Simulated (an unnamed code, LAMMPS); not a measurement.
# Molecular dynamics of amorphous 62In2O3-38SiO2 (mol %) (89 atoms), part 3 of 3

Aim: follow amorphous 62In2O3-38SiO2 (mol %) (89 atoms) for a short time with forces from DFT, then look at structure and electrons in the last frame.

unnamed code; Kohn-Sham DFT, PBEsol, PAW (set soft_2), plane waves.

The cell: 26 In, 8 Si and 55 O. The quench rate of 50 K/ps is orders of magnitude faster than experiment. The starting topology of bonds comes from the classical model. The Brillouin zone is sampled at Γ only, in a cell whose shortest periodic width is 11 Å.

So far. Step 4 (Dynamics at 300 K): Over the second half of 130 fs the temperature averages 261 K with swings of 8 K r.m.s. The conserved energy stays within 0.030 meV/atom, peak to peak. From first frame to last O has the largest mean square displacement, 0.061 Å² at the end; the farthest move is 0.58 Å. The count of bonds goes from 171 in the first frame to 173 in the last, by one set of cutoffs: 3 pairs passed out of them and 5 came within. The run spans 0.13 ps, too short for its means to be equilibrium values.

## 6. Single point at the last frame

The last frame is solved again with fuller output, to read the electronic structure of a thermally displaced geometry.

Input file input.yaml:

```yaml
crystal:
  lattice:
    - [10.77896, 0.0, 0.0]
    - [0.0, 10.77896, 0.0]
    - [0.0, 0.0, 10.77896]
  atoms:
    - { symbol: In, position: [0.53454, 0.44901, 0.26931] }
    - { symbol: In, position: [0.37197, 0.67044, 0.53754] }
    - { symbol: In, position: [0.46094, 0.67837, 0.91998] }
    - { symbol: In, position: [0.88531, 0.11323, 0.63646] }
    - { symbol: In, position: [0.59213, 0.16461, 0.77263] }
    - { symbol: In, position: [0.13238, 0.66952, 0.06722] }
    - { symbol: In, position: [0.80386, 0.62156, 0.42242] }
    - { symbol: In, position: [0.25195, 0.36491, 0.04718] }
    - { symbol: In, position: [0.65545, 0.80295, 0.22804] }
    - { symbol: In, position: [0.33088, 0.88963, 0.73169] }
    - { symbol: In, position: [0.11983, 0.60387, 0.37088] }
    - { symbol: In, position: [0.45724, 0.06473, 0.28332] }
    - { symbol: In, position: [0.21779, 0.5236, 0.77097] }
    - { symbol: In, position: [0.05467, 0.38168, 0.5466] }
    - { symbol: In, position: [0.6775, 0.25483, 0.05389] }
    - { symbol: In, position: [0.92153, 0.32871, 0.8509] }
    - { symbol: In, position: [0.66306, 0.9019, 0.90802] }
    - { symbol: In, position: [0.61869, 0.90102, 0.55211] }
    - { symbol: In, position: [0.73827, 0.36332, 0.55221] }
    - { symbol: In, position: [0.73516, 0.57076, 0.04469] }
    - { symbol: In, position: [0.15332, 0.06396, 0.46626] }
    - { symbol: In, position: [0.01932, 0.96624, 0.87791] }
    - { symbol: In, position: [0.96009, 0.39146, 0.21073] }
    - { symbol: In, position: [0.37977, 0.05154, 0.96563] }
    - { symbol: In, position: [0.76458, 0.11207, 0.31535] }
    - { symbol: In, position: [0.23636, 0.21004, 0.76764] }
    - { symbol: Si, position: [0.7163, 0.6447, 0.7498] }
    - { symbol: Si, position: [0.92462, 0.90248, 0.1194] }
    - { symbol: Si, position: [0.02523, 0.84357, 0.55303] }
    - { symbol: Si, position: [0.98716, 0.68901, 0.79114] }
    - { symbol: Si, position: [0.38813, 0.73052, 0.2393] }
    - { symbol: Si, position: [0.44723, 0.39998, 0.595] }
    - { symbol: Si, position: [0.30659, 0.30211, 0.36015] }
    - { symbol: Si, position: [0.1278, 0.10292, 0.16643] }
    - { symbol: O, position: [0.72842, 0.26639, 0.87233] }
    - { symbol: O, position: [0.83714, 0.23946, 0.18533] }
    - { symbol: O, position: [0.80533, 0.9442, 0.21059] }
    - { symbol: O, position: [0.62765, 0.74223, 0.03494] }
    - { symbol: O, position: [0.03216, 0.01638, 0.07828] }
    - { symbol: O, position: [0.68385, 0.46076, 0.39768] }
    - { symbol: O, position: [0.00017, 0.78648, 0.17073] }
    - { symbol: O, position: [0.32182, 0.15028, 0.38879] }
    - { symbol: O, position: [0.60615, 0.03844, 0.40336] }
    - { symbol: O, position: [0.48595, 0.53912, 0.58609] }
    - { symbol: O, position: [0.59394, 0.19108, 0.21681] }
    - { symbol: O, position: [0.98788, 0.81223, 0.70152] }
    - { symbol: O, position: [0.11088, 0.25187, 0.13709] }
    - { symbol: O, position: [0.90418, 0.32846, 0.65665] }
    - { symbol: O, position: [0.86006, 0.89231, 0.97765] }
    - { symbol: O, position: [0.20694, 0.54346, 0.53666] }
    - { symbol: O, position: [0.95803, 0.97687, 0.52567] }
    - { symbol: O, position: [0.34931, 0.36335, 0.22632] }
    - { symbol: O, position: [0.76831, 0.56496, 0.63065] }
    - { symbol: O, position: [0.92516, 0.12067, 0.82061] }
    - { symbol: O, position: [0.42424, 0.35991, 0.44231] }
    - { symbol: O, position: [0.28984, 0.53629, 0.95889] }
    - { symbol: O, position: [0.17791, 0.86545, 0.54686] }
    - { symbol: O, position: [0.67366, 0.76504, 0.43281] }
    - { symbol: O, position: [0.27412, 0.05622, 0.13214] }
    - { symbol: O, position: [0.95208, 0.47524, 0.40511] }
    - { symbol: O, position: [0.99286, 0.72681, 0.45606] }
    - { symbol: O, position: [0.8198, 0.20017, 0.47911] }
    - { symbol: O, position: [0.34983, 0.2474, 0.93746] }
    - { symbol: O, position: [0.88758, 0.43711, 0.02591] }
    - { symbol: O, position: [0.77991, 0.6551, 0.21792] }
    - { symbol: O, position: [0.61931, 0.57128, 0.84988] }
    - { symbol: O, position: [0.56978, 0.32065, 0.6399] }
    - { symbol: O, position: [0.40309, 0.09664, 0.73827] }
    - { symbol: O, position: [0.69953, 0.03305, 0.6859] }
    - { symbol: O, position: [0.66868, 0.78611, 0.7341] }
    - { symbol: O, position: [0.44934, 0.87671, 0.89701] }
    - { symbol: O, position: [0.33249, 0.68769, 0.7509] }
    - { symbol: O, position: [0.43204, 0.85498, 0.5689] }
    - { symbol: O, position: [0.50485, 0.63905, 0.25031] }
    - { symbol: O, position: [0.06664, 0.74092, 0.90597] }
    - { symbol: O, position: [0.03481, 0.57004, 0.72637] }
    - { symbol: O, position: [0.16028, 0.32183, 0.39448] }
    - { symbol: O, position: [0.327, 0.37422, 0.67831] }
    - { symbol: O, position: [0.84572, 0.65874, 0.84378] }
    - { symbol: O, position: [0.12787, 0.35912, 0.84878] }
    - { symbol: O, position: [0.45611, 0.86985, 0.25096] }
    - { symbol: O, position: [0.29689, 0.70844, 0.36154] }
    - { symbol: O, position: [0.20156, 0.00258, 0.83623] }
    - { symbol: O, position: [0.60194, 0.43035, 0.09098] }
    - { symbol: O, position: [0.5878, 0.07656, 0.95358] }
    - { symbol: O, position: [0.10672, 0.1851, 0.61296] }
    - { symbol: O, position: [0.11527, 0.5202, 0.19478] }
    - { symbol: O, position: [0.31203, 0.72095, 0.10909] }
    - { symbol: O, position: [0.08687, 0.0516, 0.30069] }
kpoints:
  mp_grid: { grid: [1, 1, 1] }
hamiltonian:
  xc: pbesol
scf:
  occupations: { method: gaussian, width: 0.05 }
output:
  forces: true
  stress: true
  populations: true
  dos:
    method: { smearing: { sigma: 0.08 } }
    de: 0.1
    projected: { site_lists: { In: [In], O: [O], Si: [Si] } }
  eigenvalues: true
  write_density: true
  write_potential: true
  volumetric_format: npy
  elf: true
```

Run with:

```console
> dft run input.yaml --threads 4 --pin off --max-ram 8192MiB --backend cpu --events-out ev --progress --plain --runs-dir out
```

Numbers of over 12 decimals in the logs are rounded to 6 here.

Output:

```text
[...]
Crystal: 89 atoms, lattice volume = 1252.364 Å³
Basis set: ecut = 420 eV, 24405 PW (Γ), exchange–correlation on 150×150×150 points (8 copies of the dense FFT grid, shifted against one another)
Bands: 439, of which v1, the nominal top of the filled ones, is band 350 counted from 1 (349 counted from 0)
Symmetry: 1 space group operations
[...]
k-points: 1
[...]
SCF iter   1: F=—  HF=-179495.177060 eV  |F-HF|=—  |Δ(HF+E_count)|=         —  Δρ=1.45e-2  dr2=2.17e0  ethr=1.77e-3  ⟨swp⟩=6.0  Hψ=1868  notcnv=0  defer=9
[...]
SCF iter  12: F=-179494.588718 eV  HF=-179494.588718 eV  |F-HF|=1.51e-9  |Δ(HF+E_count)|=   4.54e-8  Δρ=1.14e-6  dr2=1.69e-8  ethr=1.43e-11  ⟨swp⟩=15.0  Hψ=3187  notcnv=0
SCF 1 converged in 12 iterations: F = -179494.588718 eV  dr2 = 1.69e-8
[...]
SCF converged after 12 iterations
Free energy (F): -179494.588718 eV
[...]
Internal energy: -179494.588718 eV  (E = F + TS)
E sigma→0 (E₀):  -179494.588718 eV
Fermi energy:    6.801459 eV
[...]
--- Forces (eV/Å), atoms counted from 1 ---
  atom   1  In     0.69608608    -0.56054468     0.46714644
  atom   2  In    -1.18241189     1.28699097     0.41528500
  atom   3  In    -0.82957276    -0.64317297     0.05169457
  atom   4  In    -0.39900353     0.39514348     0.03570806
  atom   5  In    -0.93554158     0.62083702    -0.45237768
  atom   6  In     0.02120318    -0.06306847     0.69776812
  atom   7  In    -0.39296693    -0.09664747    -0.30008371
  atom   8  In    -0.12909324     0.15657996     0.19768509
  atom   9  In    -0.07358645    -0.68257839     1.26028951
  atom  10  In     0.09814776     0.59866945    -0.60807420
  atom  11  In     0.24636801     0.10463925     0.78294968
  atom  12  In     0.43829751    -0.14405483    -0.18920812
  atom  13  In     0.71516975     0.00071247    -0.26961028
  atom  14  In     0.96958284     0.01035718     0.09836843
[...]
atom  88  O      0.42065513     0.48311756     0.22468900
  atom  89  O     -0.66892740     0.24876644    -1.33827876
  max |Σ_I F_I| component: 2.00e-5 eV/Å
--- Stress (GPa, compression-positive) ---
       -6.778336      -1.356998      -0.091291
       -1.356998      -4.367865      -0.674711
       -0.091291      -0.674711      -4.763273
  P = ⅓ Tr σ = -5.3032 GPa (-53.032 kbar)
--- Band table (eV) ---
[...]
--- Löwdin populations: 89 sites ---
  site symbol       q [e]
     0     In     11.7969
     1     In     11.7923
     2     In     11.8311
[...]
88      O      6.7619
  spilling = 0.005190 (of n_electrons = 700.000000)
```

Run time: 51 s. Hardware: 4 threads of Arm Neoverse N1, shared host; peak memory 1.8 GiB; 3.3 min of CPU time.

Numbers from this run:

```
free energy                                      : -179494.5887 eV
free energy per atom                             : -2016.7931 eV/atom
SCF cycles                                       : 12
pressure                                         : -5.303 GPa
r.m.s. force component                           : 0.5681 eV/Å
longest force                                    : 2.345 eV/Å
Fermi energy                                     : 6.801 eV
gap (highest filled to lowest empty level) : 0.5705 eV
spilling of the projection                       : 0.00519
```

Neighbours are counted within 2.77 Å (O-In), 2.12 Å (O-Si), the cutoffs taken from the dynamics.

Length of the force by element and coordination:

| element | coordination | atoms | mean length of the force (eV/Å) | spread | least | most |
| --- | --- | --- | --- | --- | --- | --- |
| In | all | 26 | 0.888 | 0.372 | 0.264 | 1.84 |
| In | 5 | 15 | 1.02 | 0.350 | 0.499 | 1.84 |
| In | 6 | 11 | 0.707 | 0.323 | 0.264 | 1.44 |
| O | all | 55 | 0.785 | 0.417 | 0.115 | 2.34 |
| O | 2 | 5 | 1.52 | 0.501 | 0.812 | 2.34 |
| O | 3 | 37 | 0.750 | 0.338 | 0.115 | 1.51 |
| O | 4 | 13 | 0.604 | 0.272 | 0.145 | 1.15 |
| Si | all | 8 | 1.46 | 0.446 | 0.739 | 2.22 |

Löwdin charges by element and coordination (they lack the spilled electrons, 0.041 e an atom on average):

| element | coordination | atoms | mean charge (e) | spread | least | most |
| --- | --- | --- | --- | --- | --- | --- |
| In | all | 26 | 1.16 | 0.023 | 1.12 | 1.21 |
| In | 5 | 15 | 1.18 | 0.0193 | 1.15 | 1.21 |
| In | 6 | 11 | 1.15 | 0.0169 | 1.12 | 1.17 |
| O | all | 55 | -0.725 | 0.0185 | -0.763 | -0.687 |
| O | 2 | 5 | -0.754 | 0.0074 | -0.763 | -0.746 |
| O | 3 | 37 | -0.730 | 0.0113 | -0.755 | -0.706 |
| O | 4 | 13 | -0.701 | 0.0117 | -0.730 | -0.687 |
| Si | all | 8 | 1.65 | 0.0209 | 1.63 | 1.69 |

States in the cell by windows of 1 eV, zero at the Fermi level; the larger projections on atomic orbitals stand beside the total:

| from (eV) | to (eV) | total | O p | In p | In s | O s | In d |
| --- | --- | --- | --- | --- | --- | --- | --- |
| -18 | -17 | 52.5 | 0.3 | 4.6 | 1.3 | 39.4 | 4.2 |
| -17 | -16 | 18.9 | 0.1 | 2.1 | 0.4 | 13.9 | 2.3 |
| -16 | -14 | 0.0 | 0.0 | 0.0 | 0.0 | 0.0 | 0.0 |
| -14 | -13 | 141.4 | 2.9 | 0.3 | 0.1 | 1.1 | 136.7 |
| -13 | -12 | 110.9 | 1.6 | 0.7 | 0.2 | 3.7 | 104.5 |
| -12 | -11 | 7.7 | 0.1 | 0.1 | 0.1 | 1.2 | 6.1 |
| -11 | -9 | 0.0 | 0.0 | 0.0 | 0.0 | 0.0 | 0.0 |
| -9 | -8 | 6.0 | 3.8 | 0.1 | 0.1 | 0.4 | 0.1 |
| -8 | -7 | 4.9 | 3.1 | 0.1 | 0.4 | 0.3 | 0.1 |
| -7 | -6 | 18.2 | 11.7 | 0.7 | 3.3 | 0.6 | 0.3 |
| -6 | -5 | 35.8 | 23.8 | 1.8 | 6.3 | 1.1 | 0.5 |
| -5 | -4 | 43.0 | 31.4 | 3.8 | 3.1 | 1.5 | 0.6 |
| -4 | -3 | 47.3 | 37.9 | 5.1 | 1.2 | 1.1 | 0.6 |
| -3 | -2 | 66.6 | 58.0 | 4.6 | 0.8 | 0.9 | 0.9 |
| -2 | -1 | 79.0 | 73.3 | 2.2 | 0.5 | 0.6 | 1.1 |
| -1 | 0 | 29.2 | 27.7 | 0.5 | 0.1 | 0.1 | 0.4 |
| 0 | 1 | 2.0 | 0.3 | 0.0 | 1.2 | 0.4 | 0.0 |
| 1 | 2 | 0.0 | 0.0 | 0.0 | 0.0 | 0.0 | 0.0 |
| 2 | 3 | 9.9 | 3.2 | 1.5 | 3.6 | 1.2 | 0.0 |
| 3 | 4 | 18.6 | 5.5 | 2.9 | 7.7 | 1.7 | 0.0 |
| 4 | 5 | 18.2 | 5.1 | 2.9 | 8.0 | 1.2 | 0.0 |

The curve was stored every 0.100 eV, coarse against its broadening of 0.08 eV, so these counts are rough.

Between -21 and -18 eV lie 39 more states.

The levels nearest the highest filled one (over half full), pooled over k-points and spins:

| level less the highest filled one (eV) | occupation |
| --- | --- |
| -0.392 | 2 |
| -0.328 | 2 |
| -0.230 | 2 |
| -0.226 | 2 |
| -0.209 | 2 |
| 0 | 2 |
| 0.571 | 0 |
| 2.62 | 0 |
| 2.73 | 0 |
| 2.75 | 0 |
| 2.94 | 0 |
| 3.23 | 0 |

Electrostatic potential energy in the ab plane at fractional z = 0.537, with atoms of In and Si and O within 0.2 Å of it. With pseudopotentials it is smooth inside the atoms' cores, unlike the true potential.

Ten even steps from '_' (-35 eV) to '@' (13 eV), each cell a mean:
```
--%%%%%%%%%%%%@@@@@@@@@@@@@@@@%%##==----++%%@@@@@@@@@@==____
==**##%%##++##@@@@@@@@@@@@%%@@%%==..____::**%%@@@@@@@@##--::
____--**..__..##@@@@@@%%==::++%%==______..++%%@@@@@@@@%%##--
______++..__..##@@@@@@##::__--%%**--....==##@@@@@@@@@@%%**..
____--####**##@@@@@@@@%%**++%%@@%%######%%@@@@@@@@@@@@%%##--
****##%%@@@@@@@@@@%%**++**%%@@@@@@@@@@@@@@@@@@@@@@@@@@@@%%##
@@%%@@@@@@@@@@@@##==..__..++%%@@@@@@@@@@@@@@@@@@@@@@@@@@@@@@
@@@@@@@@@@@@@@%%**::______::##@@@@@@@@@@@@@@@@@@%%%%@@@@@@@@
@@@@@@@@@@@@@@%%##--______--##@@@@@@@@@@@@@@@@%%%%%%@@@@@@@@
@@@@@@@@@@++--++%%##==--==**##%%@@@@@@@@@@@@@@%%%%%%@@@@@@@@
@@@@@@@@##..__..##@@%%%%%%##--++@@@@@@@@@@@@@@%%%%@@@@@@@@@@
@@%%%%@@%%::__--%%@@@@@@%%##++**@@@@@@@@@@@@@@@@@@@@@@@@@@@@
**++++##%%%%%%@@@@@@@@%%######%%@@@@@@@@%%%%####%%@@@@@@@@%%
::____::**%%@@@@@@@@@@##++--==##%%@@@@%%**--::--**%%@@@@%%**
________++%%@@@@@@@@%%##==..--**%%@@%%##::______--##%%@@%%==
..____::**%%@@@@@@@@@@%%**++**##%%@@%%##::______--##%%@@%%++
++====**%%@@@@@@@@@@@@@@%%%%%%@@@@@@@@%%++::..--**%%@@@@@@%%
%%%%%%%%@@@@@@@@@@@@@@@@@@@@@@@@@@@@@@@@%%######%%%%@@@@@@@@
@@@@@@@@@@@@@@@@@@@@@@@@@@@@@@@@@@@@@@@@@@@@@@%%****%%@@@@@@
@@@@@@%%%%@@@@@@@@@@@@@@@@@@@@@@@@@@@@@@@@@@@@%%****%%%%%%@@
@@@@%%######%%%%@@@@@@@@@@@@@@@@@@@@@@@@@@@@@@@@%%%%####%%%%
@@%%%%++====**%%@@@@@@@@@@@@@@@@@@@@@@@@@@@@@@@@%%%%####%%%%
@@%%##++----++##%%@@@@@@@@@@@@@@@@@@@@@@@@@@@@@@@@%%%%%%##%%
++%%%%**++++##%%@@@@@@@@@@@@@@@@@@%%%%%%%%@@@@@@@@@@@@++....
```
Columns run along a (10.8 Å; values clipped at the 3rd and 97th percentile), rows up along b (10.8 Å). Atoms in or near the plane, at fractional coordinates: In at (0.37, 0.67), In at (0.05, 0.38), In at (0.62, 0.90), In at (0.74, 0.36), Si at (0.03, 0.84), O at (0.21, 0.54), O at (0.96, 0.98), O at (0.18, 0.87).

ELF in the ab plane at fractional z = 0.537, with atoms of In and Si and O within 0.2 Å of it. It is the smooth field of the valence electrons, not physical close to the nuclei.

Values, 13 rows by 16 columns, each cell a mean:
```
0.68 0.23 0.43 0.50 0.18 0.12 0.48 0.41 0.15 0.16 0.15 0.18 0.05 0.22 0.75 0.63
0.29 0.54 0.67 0.74 0.40 0.32 0.83 0.79 0.31 0.10 0.08 0.20 0.07 0.06 0.35 0.52
0.37 0.37 0.64 0.69 0.22 0.20 0.58 0.66 0.27 0.14 0.21 0.23 0.11 0.02 0.13 0.39
0.67 0.22 0.08 0.08 0.13 0.15 0.12 0.19 0.06 0.07 0.22 0.18 0.08 0.05 0.20 0.61
0.26 0.08 0.31 0.45 0.22 0.10 0.07 0.21 0.22 0.05 0.03 0.09 0.13 0.10 0.08 0.27
0.03 0.20 0.73 0.63 0.63 0.17 0.27 0.68 0.78 0.30 0.03 0.21 0.32 0.15 0.04 0.03
0.13 0.18 0.55 0.75 0.62 0.10 0.32 0.69 0.69 0.19 0.05 0.10 0.15 0.07 0.05 0.10
0.11 0.10 0.17 0.17 0.07 0.09 0.34 0.31 0.18 0.08 0.14 0.14 0.16 0.14 0.07 0.15
0.15 0.13 0.14 0.05 0.02 0.09 0.45 0.42 0.21 0.30 0.18 0.10 0.10 0.15 0.10 0.15
0.14 0.27 0.21 0.05 0.01 0.02 0.09 0.08 0.14 0.26 0.10 0.18 0.35 0.42 0.16 0.06
0.24 0.61 0.51 0.16 0.03 0.03 0.01 0.00 0.01 0.02 0.02 0.22 0.68 0.71 0.32 0.07
0.11 0.21 0.21 0.18 0.07 0.03 0.01 0.00 0.02 0.04 0.02 0.04 0.22 0.22 0.13 0.13
0.53 0.15 0.21 0.19 0.08 0.01 0.02 0.02 0.06 0.11 0.09 0.06 0.04 0.12 0.51 0.69
```
Columns run along a (10.8 Å), rows up along b (10.8 Å). Atoms in or near the plane, at fractional coordinates: In at (0.37, 0.67), In at (0.05, 0.38), In at (0.62, 0.90), In at (0.74, 0.36), Si at (0.03, 0.84), O at (0.21, 0.54), O at (0.96, 0.98), O at (0.18, 0.87).

Mean Löwdin charges: In +1.16, O -0.73, Si +1.65 e (they miss 0.52 % of the electrons, so they add up to more than the cell's charge). The largest share in the top eV of filled states is O p (96 % of the projected weight), and in the lowest eV of empty states In s (58 % of the projected weight).

Local excerpt of 15 atoms (numbers count through the whole input) about O72, which has 4 bonded neighbours where the commonest count for O is 3; x, y, z are measured from there.

| atom | x | y | z | distance (Å) | bonds | Löwdin charge (e) | Fx | Fy | Fz (eV/Å) |
| --- | --- | --- | --- | --- | --- | --- | --- | --- | --- |
| O72 | 0.00 | 0.00 | 0.00 | 0.00 | 4 | -0.71 | 0.00 | 0.07 | 0.13 |
| In13 | -1.24 | -1.77 | 0.22 | 2.17 | 6 | 1.14 | 0.72 | 0.00 | -0.27 |
| In10 | -0.02 | 2.18 | -0.21 | 2.19 | 6 | 1.13 | 0.10 | 0.60 | -0.61 |
| In3 | 1.38 | -0.10 | 1.82 | 2.29 | 6 | 1.17 | -0.83 | -0.64 | 0.05 |
| In2 | 0.43 | -0.19 | -2.30 | 2.35 | 5 | 1.21 | -1.18 | 1.29 | 0.42 |
| O56 | -0.46 | -1.63 | 2.24 | 2.81 | 4 | -0.69 | -0.35 | 0.26 | -0.24 |
| O71 | 1.26 | 2.04 | 1.57 | 2.87 | 4 | -0.71 | -0.08 | -0.29 | -0.17 |
| O73 | 1.07 | 1.80 | -1.96 | 2.87 | 3 | -0.72 | 0.02 | -0.17 | 0.26 |
| O44 | 1.65 | -1.60 | -1.78 | 2.91 | 2 | -0.76 | 1.31 | 0.95 | 0.23 |
| O50 | -1.35 | -1.55 | -2.31 | 3.10 | 4 | -0.73 | -0.58 | -0.24 | -0.08 |
| O57 | -1.67 | 1.92 | -2.20 | 3.36 | 3 | -0.73 | -0.63 | 1.35 | 0.26 |
| O75 | -2.87 | 0.57 | 1.67 | 3.37 | 3 | -0.75 | 0.84 | 0.67 | 0.42 |
| O76 | -3.21 | -1.27 | -0.26 | 3.46 | 2 | -0.75 | 1.15 | -1.88 | -0.79 |
| O78 | -0.06 | -3.38 | -0.78 | 3.47 | 3 | -0.74 | -0.81 | -0.44 | 0.79 |
| O66 | 3.09 | -1.25 | 1.07 | 3.50 | 3 | -0.72 | 0.35 | 0.64 | -0.25 |

The column of bonds counts only the pairs O-In within 2.77 Å, O-Si within 2.12 Å; other neighbours, such as metal atoms beside each other in a compound, aren't counted, and periodic images can show an atom twice.

## 7. Summary of results

| Quantity | Value |
| --- | --- |
| mean temperature, second half | 260.7 K |
| temperature swing, second half | 7.715 K |
| slope of the conserved energy against time, by least squares | 0.023 meV/atom/ps |
| free energy per atom | -2016.7931 eV/atom |
| pressure | -5.303 GPa |
| r.m.s. force component | 0.5681 eV/Å |
| gap (highest filled to lowest empty level) | 0.5705 eV |
| wall time of the 3 DFT runs | 35 min |

**Reading.** Over the second half of 130 fs the temperature averages 261 K with swings of 8 K r.m.s. The conserved energy stays within 0.030 meV/atom, peak to peak. The count of bonds goes from 171 in the first frame to 173 in the last, by one set of cutoffs: 3 pairs passed out of them and 5 came within. The run spans 0.13 ps, too short for its means to be equilibrium values. By these cutoffs 58 % of In atoms have 5, 67 % of O atoms have 3 and all Si atoms have 4 bonded neighbours. The highest filled and lowest empty levels differ by 0.571 eV (at Γ alone); a semilocal functional tends to put such gaps too low. In a disordered cell it changes from sample to sample, and tail or defect levels can set it.

Caveats: The network of bonds at the start is that of the classical potential that made the cell; in DFT 3 of its 171 bonded pairs passed out of the cutoffs and 5 came within them. The pressure of -5.3 GPa is that of one thermal frame at a volume set beforehand, without the kinetic term.

[Logs are printed without paths, hosts, clocks, repeated set-up lines and the standing remarks that a program may print on its own settings, such as how far it seeks lower states.]

[Hosts, paths, dates, database ids (printed as entryN), source tags and the programs' standing remarks are cut or masked in the printed files.]
